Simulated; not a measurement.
# Slab bands of 1T-PtTe2, 2 layers

Wanted: the bands of 1T-PtTe2, 2 layers, and its levels against the vacuum.

Main program and level: unnamed code; plane-wave DFT, LDA, built-in PAW, in the first sound run; inputs show where later runs differ.

### 1. The starting structure

The cell holds 6 atoms: 4 Te and 2 Pt. Its edges and angles: a = 4.020 Å, b = 4.020 Å, c = 47.397 Å, α = 90.0°, β = 90.0°, γ = 120.0°. Vacuum lies along c.

### 2. Relaxing the slab

The starting cell is a guess, so the in-plane lattice and the atoms are relaxed first, with the slab cut off from its images along the normal.

Input file input.yaml:

```yaml
crystal:
  lattice:
    - [4.02, 0.0, 0.0]
    - [-2.01, 3.4814221232, 0.0]
    - [0.0, 0.0, 47.3966535508]
  atoms:
    - { symbol: Te, position: [0.6666666667, 0.3333333333, 0.4135313051] }
    - { symbol: Pt, position: [0.0, 0.0, 0.4393593604] }
    - { symbol: Te, position: [0.3333333333, 0.6666666667, 0.4651874157] }
    - { symbol: Te, position: [0.6666666667, 0.3333333333, 0.5348125843] }
    - { symbol: Pt, position: [0.0, 0.0, 0.5606406396] }
    - { symbol: Te, position: [0.3333333333, 0.6666666667, 0.5864686949] }
  periodic: [true, true, false]
kpoints:
  mp_grid: { grid: [12, 12, 1] }
hamiltonian:
  xc: lda
scf:
  occupations: { method: fermi_dirac, width: 0.1 }
  convergence: { dr2_threshold: 1.0e-09 }
relax:
  f_tol: 0.01
  max_steps: 60
  cell: {}
output:
  write_potential: true
  write_density: true
  volumetric_format: npy
```

On the command line:

```console
> dft run input.yaml --threads 4 --pin off --max-ram 6144MiB --backend cpu --events-out ev --progress --plain --runs-dir out
```

Numbers of over 12 decimals in the logs are rounded to 6 here.

Output:

```text
Warning: relax.cell: scf.convergence.dr2_threshold = 1e-9 eV is looser than the 1.81204173984e-10 eV advised for a relaxation that steers and ends on the stress (1e-10 eV for each atom of the cell: 6, times the square of relax.cell.stress_2d_tol = 0.05 N/m over 18.2 Å (the atoms' height at the walk's start and 5 Å past either face), 2.748e-2 GPa, over a crystal's default 0.05). What an SCF threshold leaves in a stress goes as its square root, and in the free energy as the threshold itself, and one threshold admits the most on a small cell: [figures from the program's tests cut] Set scf.convergence.dr2_threshold to 1.81204173984e-10 eV or tighter. [rest of the remark cut]
Engine: dft, aarch64-unknown-linux-gnu
Pseudopotentials: kind: paw
Pseudopotential: Te, paw, valence charge 16, recommended cutoff 420 eV (normal), Te.paw
Pseudopotential: Pt, paw, valence charge 18, recommended cutoff 420 eV (normal), Pt.paw
Functional definition: SPW92
  exchange = slater_x
  correlation = pw_c
Crystal: 6 atoms, lattice volume = 663.331 Å³
Basis set: ecut = 420 eV, 13011 PW (Γ)
Bands: 60, of which v1, the nominal top of the filled ones, is band 50 counted from 1 (49 counted from 0)
Symmetry: 12 space group operations
Space group: P-3m1 (ITA 164), of the structure as read, at distance tolerance 8.7e-5 Å
k-points: 19 of 144
Non-local potential: Te, projectors of the file, l = 0: 2, l = 1: 2, l = 2: 2, l = 3: 2
Non-local potential: Pt, projectors of the file, l = 0: 3, l = 1: 2, l = 2: 2, l = 3: 1
PAW form: soft (Blöchl's): semilocal exchange-correlation on the pseudo side does not see the compensation charge
PAW frozen core: Te, regenerated for the run's functional, and the local potential with it (the file was generated under x = pbe(κ = 0.804, μ = 0.219515), c = pbe(β = 0.066725))
PAW frozen core: Pt, regenerated for the run's functional, and the local potential with it (the file was generated under x = pbe(κ = 0.804, μ = 0.219515), c = pbe(β = 0.066725))
PAW one-centre angular grid: Te, 590 points (default); XC on 64 Gauss nodes
PAW one-centre angular grid: Pt, 590 points (default); XC on 64 Gauss nodes
Initial density: superposition of atomic densities (neutral atoms: chi_scale 0, normalization atom), corrected by the library's trained network
Initial wavefunctions: pseudopotential atomic-orbital guess
Functional: x = slater, c = lda
SCF iter   1: F=—  HF=-51800.391701 eV  |F-HF|=—  |Δ(HF+E_count)|=         —  Δρ=2.77e-3  dr2=5.06e-2  ethr=1.77e-3  ⟨swp⟩=16.1  Hψ=7242  notcnv=0  defer=11
preconditioner: auto → LDOS  [metal: Δε(μ)=0.271 eV  Ē_g=8.942 eV  σ=0.100 eV  W_gap=0.49  n_scr=108 (ndim 8)  ℏωp=9.6 eV  f_vac=0.746  D(μ)=1.24/eV (n_scr^D=8)  β→1.0]
SCF iter   2: F=—  HF=-51800.375768 eV  |F-HF|=—  |Δ(HF+E_count)|=   1.59e-2  Δρ=1.77e-3  dr2=4.48e-2  ethr=5.06e-5  ⟨swp⟩=4.5  Hψ=3787  notcnv=0  defer=31
SCF iter   3: F=—  HF=-51800.363208 eV  |F-HF|=—  |Δ(HF+E_count)|=   1.26e-2  Δρ=4.06e-4  dr2=2.42e-3  ethr=4.48e-5  ⟨swp⟩=2.6  Hψ=2171  notcnv=0  defer=31
SCF iter   4: F=—  HF=-51800.362411 eV  |F-HF|=—  |Δ(HF+E_count)|=   7.97e-4  Δρ=7.18e-5  dr2=6.17e-5  ethr=2.42e-6  ⟨swp⟩=3.8  Hψ=2638  notcnv=0  defer=31
SCF iter   5: F=—  HF=-51800.362407 eV  |F-HF|=—  |Δ(HF+E_count)|=   4.00e-6  Δρ=2.27e-5  dr2=6.90e-6  ethr=6.17e-8  ⟨swp⟩=4.4  Hψ=2927  notcnv=0  defer=31
SCF iter   6: F=—  HF=-51800.362534 eV  |F-HF|=—  |Δ(HF+E_count)|=   1.27e-4  Δρ=5.74e-6  dr2=4.09e-7  ethr=6.90e-9  ⟨swp⟩=3.7  Hψ=2452  notcnv=0  defer=31
SCF iter   7: F=—  HF=-51800.362535 eV  |F-HF|=—  |Δ(HF+E_count)|=   5.80e-7  Δρ=2.14e-6  dr2=3.75e-8  ethr=4.09e-10  ⟨swp⟩=3.7  Hψ=2562  notcnv=0  defer=31
SCF iter   8: F=—  HF=-51800.362535 eV  |F-HF|=—  |Δ(HF+E_count)|=   5.26e-8  Δρ=7.13e-7  dr2=4.27e-9  ethr=3.75e-11  ⟨swp⟩=3.9  Hψ=2525  notcnv=0  defer=31
SCF iter   9: F=-51800.362535 eV  HF=-51800.362535 eV  |F-HF|=7.42e-10  |Δ(HF+E_count)|=   1.04e-8  Δρ=1.26e-7  dr2=1.08e-10  ethr=1.00e-12  ⟨swp⟩=12.8  Hψ=8667  notcnv=0
SCF 1 converged in 9 iterations: F = -51800.362535 eV  dr2 = 1.08e-10
  greatest PAW one-centre occupation: 1.000 electrons in one spin orbital (limit 2), on the Pt atom at site 4 (counted from 0), in its partial waves of l = 0
relax step   1: F+E_penalty+E_count = -51800.36253508 eV  Δ(F+E_penalty+E_count) = +0.000e0 eV  max|allowed force component| = 1.408e0 eV/Å  Δτ_max = 0.0000 Å  P = +3.868 N/m  Ω = 663.331 Å³  fix = [c, alpha, beta]  reactions: c +0.000 N/m  (9 SCF iters, accepted)
Crystal: 6 atoms, lattice volume = 664.119 Å³
Basis set: ecut = 420 eV, 13059 PW (Γ)
Initial density: handed on by an earlier stage of this run
Initial wavefunctions: those handed on with the density
iter 1 solved again at ethr=1.09e-4 eV; its pass at ethr=3.10e-3 eV (dr2=1.09e-1 eV) is discarded
SCF iter   1: F=—  HF=-51800.635734 eV  |F-HF|=—  |Δ(HF+E_count)|=         —  Δρ=4.85e-3  dr2=1.11e-1  ethr=1.09e-4  ⟨swp⟩=3.8  Hψ=6704  notcnv=0
preconditioner: auto → LDOS  [metal: Δε(μ)=0.232 eV  Ē_g=8.394 eV  σ=0.100 eV  W_gap=0.45  n_scr=108 (ndim 8)  ℏωp=9.6 eV  f_vac=0.738  D(μ)=1.70/eV (n_scr^D=10)  β→1.0]
SCF iter   2: F=—  HF=-51800.632597 eV  |F-HF|=—  |Δ(HF+E_count)|=   3.14e-3  Δρ=2.58e-3  dr2=1.09e-1  ethr=1.09e-4  ⟨swp⟩=3.4  Hψ=3162  notcnv=0  defer=13
SCF iter   3: F=—  HF=-51800.607973 eV  |F-HF|=—  |Δ(HF+E_count)|=   2.46e-2  Δρ=6.57e-4  dr2=8.17e-3  ethr=1.09e-4  ⟨swp⟩=3.0  Hψ=2268  notcnv=0  defer=15
SCF iter   4: F=—  HF=-51800.606071 eV  |F-HF|=—  |Δ(HF+E_count)|=   1.90e-3  Δρ=1.30e-4  dr2=2.94e-4  ethr=8.17e-6  ⟨swp⟩=3.2  Hψ=2465  notcnv=0  defer=21
SCF iter   5: F=—  HF=-51800.606044 eV  |F-HF|=—  |Δ(HF+E_count)|=   2.68e-5  Δρ=3.39e-5  dr2=9.23e-6  ethr=2.94e-7  ⟨swp⟩=4.1  Hψ=2333  notcnv=0  defer=21
SCF iter   6: F=—  HF=-51800.606045 eV  |F-HF|=—  |Δ(HF+E_count)|=   1.24e-6  Δρ=1.02e-5  dr2=1.20e-6  ethr=9.23e-9  ⟨swp⟩=3.3  Hψ=2405  notcnv=0  defer=21
SCF iter   7: F=—  HF=-51800.606186 eV  |F-HF|=—  |Δ(HF+E_count)|=   1.41e-4  Δρ=3.38e-6  dr2=8.31e-8  ethr=1.20e-9  ⟨swp⟩=3.2  Hψ=2101  notcnv=0  defer=20
SCF iter   8: F=—  HF=-51800.606186 eV  |F-HF|=—  |Δ(HF+E_count)|=   4.21e-7  Δρ=9.10e-7  dr2=6.98e-9  ethr=8.31e-11  ⟨swp⟩=3.6  Hψ=2562  notcnv=0  defer=20
SCF iter   9: F=-51800.606186 eV  HF=-51800.606186 eV  |F-HF|=4.22e-10  |Δ(HF+E_count)|=   1.97e-8  Δρ=2.26e-7  dr2=4.06e-10  ethr=1.00e-12  ⟨swp⟩=11.9  Hψ=8485  notcnv=0
SCF 2 converged in 9 iterations: F = -51800.606186 eV  dr2 = 4.06e-10
[...]
SCF iter   5: F=—  HF=-51800.828074 eV  |F-HF|=—  |Δ(HF+E_count)|=   2.43e-4  Δρ=6.28e-5  dr2=4.36e-5  ethr=7.07e-7  ⟨swp⟩=3.2  Hψ=2502  notcnv=0  defer=6
SCF iter   6: F=—  HF=-51800.828078 eV  |F-HF|=—  |Δ(HF+E_count)|=   3.53e-6  Δρ=1.51e-5  dr2=2.58e-6  ethr=4.36e-8  ⟨swp⟩=3.6  Hψ=2730  notcnv=0  defer=6
SCF iter   7: F=—  HF=-51800.828183 eV  |F-HF|=—  |Δ(HF+E_count)|=   1.05e-4  Δρ=4.48e-6  dr2=1.51e-7  ethr=2.58e-9  ⟨swp⟩=3.2  Hψ=2320  notcnv=0  defer=6
SCF iter   8: F=—  HF=-51800.828183 eV  |F-HF|=—  |Δ(HF+E_count)|=   9.48e-8  Δρ=1.36e-6  dr2=1.64e-8  ethr=1.51e-10  ⟨swp⟩=3.7  Hψ=2695  notcnv=0  defer=7
SCF iter   9: F=-51800.828183 eV  HF=-51800.828183 eV  |F-HF|=4.00e-10  |Δ(HF+E_count)|=   9.31e-9  Δρ=3.05e-7  dr2=8.12e-10  ethr=1.00e-12  ⟨swp⟩=9.8  Hψ=9362  notcnv=0
SCF 3 converged in 9 iterations: F = -51800.828183 eV  dr2 = 8.12e-10
relax step   3: F+E_penalty+E_count = -51800.82818348 eV  Δ(F+E_penalty+E_count) = -2.220e-1 eV  max|allowed force component| = 1.793e-1 eV/Å  Δτ_max = 0.1906 Å  P = -1.493 N/m  Ω = 648.351 Å³  energy of the carried Pulay correction = +9.795e-4 eV  fix = [c, alpha, beta]  reactions: c -0.000 N/m  (9 SCF iters, accepted)
[...]
relax step   4: F+E_penalty+E_count = -51800.83558506 eV  Δ(F+E_penalty+E_count) = -7.402e-3 eV  max|allowed force component| = 4.017e-1 eV/Å  Δτ_max = 0.1942 Å  P = +0.627 N/m  Ω = 644.946 Å³  energy of the carried Pulay correction = +1.205e-3 eV  fix = [c, alpha, beta]  reactions: c +0.000 N/m  (10 SCF iters, accepted)
[...]
relax step   5: F+E_penalty+E_count = -51800.86474128 eV  Δ(F+E_penalty+E_count) = -2.916e-2 eV  max|allowed force component| = 3.417e-2 eV/Å  Δτ_max = 0.0872 Å  P = +0.051 N/m  Ω = 648.368 Å³  energy of the carried Pulay correction = +9.784e-4 eV  fix = [c, alpha, beta]  reactions: c +0.000 N/m  (9 SCF iters, accepted)
[...]
relax step   6: F+E_penalty+E_count = -51800.86487808 eV  Δ(F+E_penalty+E_count) = -1.368e-4 eV  max|allowed force component| = 4.563e-3 eV/Å  Δτ_max = 0.0055 Å  P = +0.028 N/m  Ω = 648.898 Å³  energy of the carried Pulay correction = +9.433e-4 eV  fix = [c, alpha, beta]  reactions: c +0.000 N/m  (7 SCF iters, accepted)
Initial wavefunctions: pseudopotential atomic-orbital guess (no wavefunctions were taken with the density)
iter 1 solved again at ethr=3.68e-7 eV; its pass at ethr=3.10e-3 eV (dr2=3.68e-4 eV) is discarded
SCF iter   1: F=—  HF=-51800.863825 eV  |F-HF|=—  |Δ(HF+E_count)|=         —  Δρ=1.56e-5  dr2=2.36e-7  ethr=3.68e-7  ⟨swp⟩=6.2  Hψ=12043  notcnv=0
eigensolver tolerance schedule: the retry pair's looser diagonalisation over-reported the residual by 1558.99 of it (diagonalisation noise at 0.23 of the residual, at the tolerance the schedule requests for it); recorded, not acted on — ethr = c·dr2/N_el stays at c = 1.0e-1
preconditioner: auto → LDOS  [insulator: Δε(μ)=0.409 eV  Ē_g=8.761 eV  σ=0.100 eV  W_gap=0.59  n_scr=108 (ndim 8)  ℏωp=9.7 eV  f_vac=0.752  D(μ)=1.54/eV (n_scr^D=8)  ε∞_Penn≈2.2  β→1.0]
SCF iter   2: F=—  HF=-51800.863949 eV  |F-HF|=—  |Δ(HF+E_count)|=   1.25e-4  Δρ=4.23e-6  dr2=9.20e-8  ethr=2.36e-10  ⟨swp⟩=5.1  Hψ=3670  notcnv=0
SCF iter   3: F=—  HF=-51800.863949 eV  |F-HF|=—  |Δ(HF+E_count)|=   5.98e-8  Δρ=1.26e-6  dr2=1.69e-8  ethr=9.20e-11  ⟨swp⟩=2.9  Hψ=2248  notcnv=0
SCF iter   4: F=—  HF=-51800.863949 eV  |F-HF|=—  |Δ(HF+E_count)|=   4.77e-9  Δρ=3.71e-7  dr2=1.63e-9  ethr=1.69e-11  ⟨swp⟩=2.9  Hψ=2329  notcnv=0
SCF iter   5: F=-51800.863949 eV  HF=-51800.863949 eV  |F-HF|=4.51e-10  |Δ(HF+E_count)|=  4.00e-10  Δρ=5.05e-8  dr2=5.28e-11  ethr=1.00e-12  ⟨swp⟩=23.1  Hψ=9984  notcnv=0
SCF 7 converged in 5 iterations: F = -51800.863949 eV  dr2 = 5.28e-11
relax step   7: F+E_penalty+E_count = -51800.86394908 eV  Δ(F+E_penalty+E_count) = +9.290e-4 eV  max|allowed force component| = 4.577e-3 eV/Å  Δτ_max = 0.0000 Å  P = +0.027 N/m  Ω = 648.898 Å³  fix = [c, alpha, beta]  reactions: c +0.000 N/m  stress off target by 2.74e-2 N/m on what of the cell is left free  SCF on the basis re-selected at this cell (its energy is not comparable with the rows above)  (5 SCF iters)
basis re-selected at this cell: Δ(F+E_penalty+E_count) = +9.290e-4 eV, ΔP = -0.001 N/m vs the last step (what re-selecting the basis moved, of the pressure what is left beyond the Pulay correction that the steps carried, after the strain that the cell walked since its last selection, with what the two solves' SCF thresholds leave and, on support functions, any second-order correction that the steps lacked; it is no m [...]
WARN: The output density's exchange-correlation potential varies sharply where the density is thin. Do not read a vacuum level from v_tot or v_xc, or from such a field of the output density. On a cell that repeats whose density bears no net charge and no dipole along the vacuum's axis use v_es (v_loc + v_h of the components); under efield.dipole_correction with no amplitude use v_es + v_field, which holds any externa [...]
SCF converged after 5 iterations
Free energy (F): -51800.863949 eV
Harris-Foulkes:  -51800.863949 eV  (|F-HF|=4.51e-10)
Internal energy: -51800.809819 eV  (E = F + TS)
E sigma→0 (E₀):  -51800.836884 eV
Entropy (-TS):   -0.054130 eV (-9.022 meV/atom)
Fermi energy:    -4.557856 eV
--- Per-component energies (eV) ---
  E_band       = -3231.034663
  E_kinetic    = 2010.836333
  E_local      = -576436.936625  (includes V_loc(G=0)·N_el)
  E_nonlocal   = -806.381162
  E_hartree    = 287576.973204
  E_xc         = -1019.526828
  E_vxc        = -1029.362140  (∫ρ·V_xc dr)
  E_paw        = -36397.173355  (= ΣΔE_a)
  E_vpaw       = -2123.134422  (= ΣTr[D̂ρ^β])
  E_aug_tail   = -0.000416  (compensation charges beyond the density's cutoff)
  E_ewald      = 273267.756646
  E_core_change = 3.642384  (= ΣΔE_core)
  E_smearing   = -0.054130  (= −TS)
  E_closure    = 0.000000  (closes the sum)
  Σ components = -51800.863949   (vs F -51800.863949, Δ=0.00e0)
--- Forces (eV/Å), atoms counted from 1 ---
  atom   1  Te    -0.00000000    -0.00000000    -0.00048247
  atom   2  Pt     0.00000000     0.00000000     0.00457698
  atom   3  Te     0.00000000     0.00000000    -0.00266724
  atom   4  Te    -0.00000000    -0.00000000     0.00266724
  atom   5  Pt    -0.00000000    -0.00000000    -0.00457698
  atom   6  Te     0.00000000     0.00000000     0.00048247
  max |Σ_I F_I| component: 2.89e-19 eV/Å
--- 2D stress c σ (N/m, compression-positive) ---
        0.027445      -0.000000       0.000000
       -0.000000       0.027445       0.000000
        0.000000       0.000000       0.000000
  P = ½ c Tr σ = 0.0274 N/m
--- Band table (eV; the first three rows and the last of 19) ---
  k-point 0: bands = [... 46 lower, -5.4754, -5.0360, -5.0360, -4.1833, -3.0558, -3.0558, -2.4113, -2.4113, ... 6 higher]
  k-point 1: bands = [... 46 lower, -5.5517, -5.3280, -5.0807, -4.0409, -3.4536, -3.2009, -2.9661, -2.4809, ... 6 higher]
  k-point 2: bands = [... 46 lower, -5.8089, -5.4943, -5.2813, -4.9192, -3.8799, -3.4329, -3.1822, -2.5977, ... 6 higher]
  k-point 18: bands = [... 46 lower, -7.1368, -7.1368, -6.5555, -6.5555, -4.4408, -4.4408, -2.9449, -2.9449, ... 6 higher]
  the weakly bound empty levels are not read free of the cell's end (no_gap_told)
--- Relaxed structure (6 steps of the walk, 6 accepted, 1 SCFs on fresh bases) ---
  F+E_penalty+E_count = -51800.86394908 eV   max|allowed force component| = 4.577e-3 eV/Å   (the final SCF, on the basis selected at the relaxed cell)
  cell:  # Å, volume = 648.8979 Å³
    - [3.976024, 0, 0]
    - [-1.988012, 3.443338, 0]
    - [0, 0, 47.3966535508]
  atoms:
    - { symbol: Te, position: [0.666667, 0.333333, 0.416933] }
    - { symbol: Pt, position: [1.6732258033638751e-18, 3.346451606727749e-18, 0.446001] }
    - { symbol: Te, position: [0.333333, 0.666667, 0.474191] }
    - { symbol: Te, position: [0.666667, 0.333333, 0.525809] }
    - { symbol: Pt, position: [-1.6732258033638745e-18, -3.3464516067277487e-18, 0.553999] }
    - { symbol: Te, position: [0.333333, 0.666667, 0.583067] }
```

Wall time 82 s (4 threads of Arm Neoverse V1, shared host); peak memory 1.5 GiB.

Relaxation path:

| step | energy less that of the first step (eV) | largest force component (eV/Å) | volume (Å³) |
| --- | --- | --- | --- |
| 1 | 0.0000 | 1.4080 | 663.33 |
| 2 | -0.2437 | 0.7526 | 664.12 |
| 3 | -0.4656 | 0.1793 | 648.35 |
| 4 | -0.4731 | 0.4017 | 644.95 |
| 5 | -0.5022 | 0.0342 | 648.37 |
| 6 | -0.5023 | 0.0046 | 648.90 |
| 7* | -0.5014 | 0.0046 | 648.90 |

Relaxation steps marked * repeat the geometry before them on a plane-wave basis chosen anew for their cell, so energy and pressure can jump there.

The run keeps the 12 symmetry operations that it works with, so distortions that break them were not tested.

| cell as run | before | after | change |
| --- | --- | --- | --- |
| a (Å) | 4.020 | 3.976 | -1.1 % |
| b (Å) | 4.020 | 3.976 | -1.1 % |

The atoms that moved most (Å, along periodic axes as changes of fractional coordinates times the final cell, across vacuum about the mean position):

| atom | dx | dy | dz | length |
| --- | --- | --- | --- | --- |
| Te4 | 0.000 | 0.000 | -0.427 | 0.427 |
| Te3 | 0.000 | 0.000 | 0.427 | 0.427 |
| Pt5 | 0.000 | 0.000 | -0.315 | 0.315 |
| Pt2 | 0.000 | 0.000 | 0.315 | 0.315 |
| Te1 | 0.000 | 0.000 | 0.161 | 0.161 |
| Te6 | 0.000 | 0.000 | -0.161 | 0.161 |

Final coordinates:

```xyz
6
Lattice="3.9760 0.0000 0.0000 -1.9880 3.4433 0.0000 0.0000 0.0000 47.3967" Properties=species:S:1:pos:R:3
Te    1.9880    1.1478   19.7612
Pt    0.0000    0.0000   21.1390
Te    0.0000    2.2956   22.4751
Te    1.9880    1.1478   24.9216
Pt    0.0000    0.0000   26.2577
Te    0.0000    2.2956   27.6354
```

Numbers from this step:

| Quantity | Value |
| --- | --- |
| energy at zero smearing | -51800.8369 eV |

The lattice constant a goes from 4.020 to 3.976 Å.

[end of part 1 of 3]

[Logs are printed without paths, hosts, clocks, repeated set-up lines and the standing remarks that a program may print on its own settings, such as how far it seeks lower states.]

[Hosts, paths, dates, database ids (printed as entryN), source tags and the programs' standing remarks are cut or masked in the printed files.]

[Maps of the electrostatic potential energy from the program leave out the sawtooth potential of an applied field or a dipole correction, so their vacuum need not be flat; planar profiles and work functions include it.]
